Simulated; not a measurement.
# (BaO)1(AgBr)3 [001] superlattice, started as rocksalt type: phonon inputs changed, part 2 of 2

Wanted: the effect of changed and faulty phonon settings on (BaO)1(AgBr)3 [001] superlattice, started as rocksalt type.

DFT PBEsol, scalar-relativistic, plane waves, PAW.

So far. Step 2 (Zone-centre response): Before it was imposed, the acoustic sum rule was missed by 1.0e-4 eV/Å². Small misses are needed for a sound result but don't prove that mesh and cutoff are converged. The lowest optical mode is real, 22.9 cm⁻¹.

The structure was built from a prototype and need not be the compound's stable phase.

### Step 4. Test: Fermi-Dirac smearing 0.025 eV

The change under test: Fermi-Dirac smearing 0.025 eV. Smearing changes how the states near the Fermi level or the gap screen a displacement. Against the base run the input also has a 2×2×1 q mesh.

Contents of input.yaml:

```yaml
crystal:
  lattice:
    - [2.7159403844, 2.7159403844, 0.0]
    - [-2.7159403844, 2.7159403844, 0.0]
    - [0.0, 0.0, 12.3276276167]
  atoms:
    - { symbol: Ag, position: [0.5, 0.5, 0.1880779848] }
    - { symbol: Ag, position: [0.0, 0.0, 0.5] }
    - { symbol: Ag, position: [0.5, 0.5, 0.8119220152] }
    - { symbol: Ba, position: [0.0, 0.0, 0.0] }
    - { symbol: Br, position: [0.0, 0.0, 0.2578388045] }
    - { symbol: Br, position: [0.5, 0.5, 0.5] }
    - { symbol: Br, position: [0.0, 0.0, 0.7421611955] }
    - { symbol: O, position: [0.5, 0.5, 0.0] }
kpoints:
  mp_grid: { grid: [8, 8, 4] }
hamiltonian:
  xc: pbesol
scf:
  occupations: { method: fermi_dirac, width: 0.025 }
output:
  eigenvalues: true
phonons:
  method: dfpt
  qmesh: [2, 2, 1]
  temperatures: { t_max: 1000, t_step: 50 }
  qpath:
    path:
      - [[0.0, 0.0, 0.0], [0.0, 0.5, 0.0], [0.5, 0.5, 0.0], [0.0, 0.0, 0.0], [0.0, 0.0, 0.5], [0.0, 0.5, 0.5], [0.5, 0.5, 0.5], [0.0, 0.0, 0.5]]
      - [[0.0, 0.5, 0.0], [0.0, 0.5, 0.5]]
      - [[0.5, 0.5, 0.0], [0.5, 0.5, 0.5]]
    npoints: 10
```

Launch:

```console
$ dft run input.yaml --threads 8 --pin off --max-ram 14336MiB --backend cpu --events-out ev --progress --plain --runs-dir out
```

Numbers of over 12 decimals in the logs are rounded to 6 here.

Output:

```text
Engine: dft, aarch64-unknown-linux-gnu
Pseudopotentials: kind: paw
Pseudopotential: Ag, paw, valence charge 19, recommended cutoff 420 eV (normal), Ag.paw
Pseudopotential: Ba, paw, valence charge 10, recommended cutoff 420 eV (normal), Ba.paw
Pseudopotential: Br, paw, valence charge 7, recommended cutoff 420 eV (normal), Br.paw
Pseudopotential: O, paw, valence charge 6, recommended cutoff 420 eV (normal), O.paw
Functional definition: PBEsol
  exchange = pbesol_x
  correlation = pbesol_c
Crystal: 8 atoms, lattice volume = 181.865 Å³
Basis set: ecut = 420 eV, 3569 PW (Γ), exchange–correlation on 54×54×180 points (8 copies of the dense FFT grid, shifted against one another)
Bands: 57, of which v1, the nominal top of the filled ones, is band 47 counted from 1 (46 counted from 0)
Symmetry: 16 space group operations
k-points: 45 of 256
Non-local potential: Ag, projectors of the file, l = 0: 3, l = 1: 2, l = 2: 2, l = 3: 1
Non-local potential: Ba, projectors of the file, l = 0: 3, l = 1: 2, l = 2: 2, l = 3: 2
Non-local potential: Br, projectors of the file, l = 0: 2, l = 1: 2, l = 2: 2
Non-local potential: O, projectors of the file, l = 0: 2, l = 1: 2, l = 2: 1
PAW form: soft (Blöchl's): semilocal exchange-correlation on the pseudo side does not see the compensation charge
PAW frozen core: Ag, regenerated for the run's functional, and the local potential with it (the file was generated under x = pbe(κ = 0.804, μ = 0.219515), c = pbe(β = 0.066725))
PAW frozen core: Ba, regenerated for the run's functional, and the local potential with it (the file was generated under x = pbe(κ = 0.804, μ = 0.219515), c = pbe(β = 0.066725))
PAW frozen core: Br, regenerated for the run's functional, and the local potential with it (the file was generated under x = pbe(κ = 0.804, μ = 0.219515), c = pbe(β = 0.066725))
PAW frozen core: O, regenerated for the run's functional, and the local potential with it (the file was generated under x = pbe(κ = 0.804, μ = 0.219515), c = pbe(β = 0.066725))
PAW one-centre angular grid: Ag, 590 points (default); XC on 64 Gauss nodes
PAW one-centre angular grid: Ba, 194 points (default); XC on 64 Gauss nodes
PAW one-centre angular grid: Br, 110 points (default); XC on 64 Gauss nodes
PAW one-centre angular grid: O, 110 points (default); XC on 64 Gauss nodes
Initial density: superposition of atomic densities (neutral atoms: chi_scale 0, normalization atom), corrected by the library's trained network
Initial wavefunctions: pseudopotential atomic-orbital guess
Functional: x = pbesol(κ = 0.804, μ = 0.123457), c = pbesol(β = 0.046)
SCF iter   1: F=—  HF=-37203.854032 eV  |F-HF|=—  |Δ(HF+E_count)|=         —  Δρ=8.67e-3  dr2=1.93e-1  ethr=1.77e-3  ⟨swp⟩=8.5  Hψ=11591  notcnv=0  defer=13
preconditioner: auto → LDOS  [metal: Δε(μ)=0.040 eV  Ē_g=9.891 eV  σ=0.025 eV  W_gap=0.37  n_scr=48 (ndim 8)  ℏωp=22.7 eV  f_vac=0.020  D(μ)=0.59/eV (n_scr^D=2)  β→1.0]
SCF iter   2: F=—  HF=-37203.996784 eV  |F-HF|=—  |Δ(HF+E_count)|=   1.43e-1  Δρ=2.16e-2  dr2=9.03e-1  ethr=2.05e-4  ⟨swp⟩=3.1  Hψ=5774  notcnv=0  defer=192  recentre
SCF iter   3: F=—  HF=-37203.816012 eV  |F-HF|=—  |Δ(HF+E_count)|=   1.81e-1  Δρ=4.31e-3  dr2=3.91e-2  ethr=2.05e-4  ⟨swp⟩=3.0  Hψ=4932  notcnv=0  defer=187
SCF iter   4: F=—  HF=-37203.808345 eV  |F-HF|=—  |Δ(HF+E_count)|=   7.67e-3  Δρ=7.71e-4  dr2=1.01e-3  ethr=4.16e-5  ⟨swp⟩=2.5  Hψ=4772  notcnv=0  defer=193
SCF iter   5: F=—  HF=-37203.808127 eV  |F-HF|=—  |Δ(HF+E_count)|=   2.18e-4  Δρ=2.88e-4  dr2=1.22e-4  ethr=1.07e-6  ⟨swp⟩=2.7  Hψ=4682  notcnv=0  defer=193
SCF iter   6: F=—  HF=-37203.808109 eV  |F-HF|=—  |Δ(HF+E_count)|=   1.76e-5  Δρ=8.01e-5  dr2=7.80e-6  ethr=1.30e-7  ⟨swp⟩=2.1  Hψ=4311  notcnv=0  defer=193
SCF iter   7: F=—  HF=-37203.808108 eV  |F-HF|=—  |Δ(HF+E_count)|=   8.65e-7  Δρ=2.69e-5  dr2=1.30e-6  ethr=8.30e-9  ⟨swp⟩=2.0  Hψ=4474  notcnv=0  defer=193
SCF iter   8: F=—  HF=-37203.808108 eV  |F-HF|=—  |Δ(HF+E_count)|=   7.39e-8  Δρ=1.34e-5  dr2=7.38e-7  ethr=1.39e-9  ⟨swp⟩=2.0  Hψ=3857  notcnv=0  defer=193
SCF iter   9: F=—  HF=-37203.808108 eV  |F-HF|=—  |Δ(HF+E_count)|=   1.41e-7  Δρ=7.67e-6  dr2=1.43e-7  ethr=7.85e-10  ⟨swp⟩=2.0  Hψ=4021  notcnv=0  defer=193
SCF iter  10: F=—  HF=-37203.808108 eV  |F-HF|=—  |Δ(HF+E_count)|=   3.74e-8  Δρ=2.33e-6  dr2=9.64e-9  ethr=1.52e-10  ⟨swp⟩=2.0  Hψ=4059  notcnv=0  defer=193
SCF iter  11: F=—  HF=-37203.808108 eV  |F-HF|=—  |Δ(HF+E_count)|=   2.88e-9  Δρ=7.49e-7  dr2=7.71e-10  ethr=1.03e-11  ⟨swp⟩=2.3  Hψ=4209  notcnv=0  defer=193
SCF iter  12: F=—  HF=-37203.808108 eV  |F-HF|=—  |Δ(HF+E_count)|=  5.82e-11  Δρ=2.37e-7  dr2=6.75e-11  ethr=1.00e-12  ⟨swp⟩=2.0  Hψ=4156  notcnv=0  defer=193
SCF iter  13: F=-37203.808108 eV  HF=-37203.808108 eV  |F-HF|=1.46e-11  |Δ(HF+E_count)|=  2.18e-11  Δρ=7.81e-8  dr2=9.68e-12  ethr=1.00e-12  ⟨swp⟩=14.8  Hψ=17255  notcnv=0
SCF 1 converged in 13 iterations: F = -37203.808108 eV  dr2 = 9.68e-12
[...]
phonons: the bands overlap, so this run is a metal and interpolates without the dipole-dipole term. If the crystal is really an insulator or semiconductor, its LO-TO splitting is missing
NSCF: frozen V_eff on 45 k-points
NSCF: frozen V_eff on 63 k-points
DFPT response loops at q = (0, 0, 0) (fractional): preconditioner auto → Kerker (q_TF=auto, 2.444 Å⁻¹) (partly filled bands, converged f_vac=0.017); β = 1.00, the filter's whole step (`scf.mixing.beta` (0.50) is not read by the response loops under this deck's `scf.mixing.preconditioner`; to damp them name `kerker` or `kerker_dos`, under which they read `scf.mixing.beta`, and type it under 1.00, their step now; both keys bind the ground state too); Broyden in place of MSR1
NSCF: frozen V_eff on 204 k-points
DFPT response loops at q = (0, -0.5, 0) (fractional): mixed as the last ones told, above
NSCF: frozen V_eff on 126 k-points
DFPT response loops at q = (-0.5, -0.5, 0) (fractional): mixed as the last ones told, above
```

Wall time 6 min (8 threads of Arm Neoverse V2, shared host); peak memory 3 GiB.

The run was cut off at the time limit after its SCF cycle had converged; no result of it is taken.

The program's message: “Warning: RAYON”

### Step 5. Results

| Quantity | Value |
| --- | --- |
| highest optical mode at the zone centre (no LO-TO term), base | 344 cm⁻¹ |
| lowest optical zone-centre mode, base | 22.9 cm⁻¹ |

What this shows: With fixed occupations the run ended with an error: fixed occupations on a metal. With Fermi-Dirac smearing 0.025 eV the run was stopped at its time limit after 358 s, which says nothing on the setting. With no gap, or one that is small against the smearing, the frequencies hang on the k mesh and the smearing, most of all near Kohn anomalies. A semilocal functional can close a gap that the real compound would have, so the metallic treatment may be an artefact of the level. Spin-orbit coupling is left out, which can matter for the heavy elements here. The starting cell was built on a prototype and not taken from a measurement, so the phase need not exist. These are harmonic frequencies at zero temperature: anharmonic shifts, linewidths and thermal expansion are left out.

[Logs are printed without paths, hosts, clocks, repeated set-up lines and the standing remarks that a program may print on its own settings, such as how far it seeks lower states.]

[Hosts, paths, dates, database ids (printed as entryN), source tags and the programs' standing remarks are cut or masked in the printed files.]
